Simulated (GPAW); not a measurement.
# Calculated records

## A carbon nanotube (4, 4); an Fe atom over a ring: transmission at several levels

The cell holds 193 atoms: 192 C and 1 Fe. Its edges and angles: a = 13.424 Å, b = 13.424 Å, c = 29.514 Å, α = 90.0°, β = 90.0°, γ = 90.0°. Regions: left lead, 80 atoms (80 C); channel, 33 atoms (1 Fe and 32 C); right lead, 80 atoms (80 C). Vacuum lies along a and b. The structure is stacked along c, and the current runs across the ab planes.

```yaml
method: GPAW LCAO, PAW setups; Landauer transmission from Green's functions with principal layers (ASE), zero bias (and 1 further level or step)
program: GPAW 26.7.0
settings_of_one_run: szp(dzp) basis, PBE, grid spacing 0.18 Å, smearing width 0.1 eV, energies (-2, 2, 0.05) eV, broadening 0.0001 eV, 1×1×3 SCF mesh, 15 k-points along the leads, period 7.37854 Å, temperature 300 K, bias (0.1, 0.2, 0.5, 1, 1.5, 2) V, collinear spin, repeats 2, starting moments on C and Fe, summing to 5.5 μB
cost: 4 runs, 5.2 h in all on 1 thread of Intel Xeon Platinum 8259CL at 2.50GHz (Skylake/Cascade Lake), shared host (the runs of this entry)
notes: The geometry was built from estimated bond lengths and not relaxed, so the numbers describe this model structure. The currents use the zero-bias T(E) throughout, which holds only while the bias is small against the distance to the nearest feature. One magnetic start was tried; another order may lie lower.
conductance: 1.49 G₀
transmission_at_the_fermi_level_mean_of_the_spins: 1.47
thermopower: -3.14 μV/K
```

In the szp basis the junction conducts 1.49 G₀ at 300 K, with T = 1.47 as the mean of the two spins at the Fermi level; the sz basis reaches that conductance within 10 %. The current is spin polarised: 34 % at the Fermi level, counted as (up - down)/(up + down).

[Logs are printed without paths, hosts, clocks, repeated set-up lines and the standing remarks that a program may print on its own settings, such as how far it seeks lower states.]

[Hosts, paths, dates, database ids (printed as entryN), source tags and the programs' standing remarks are cut or masked in the printed files.]
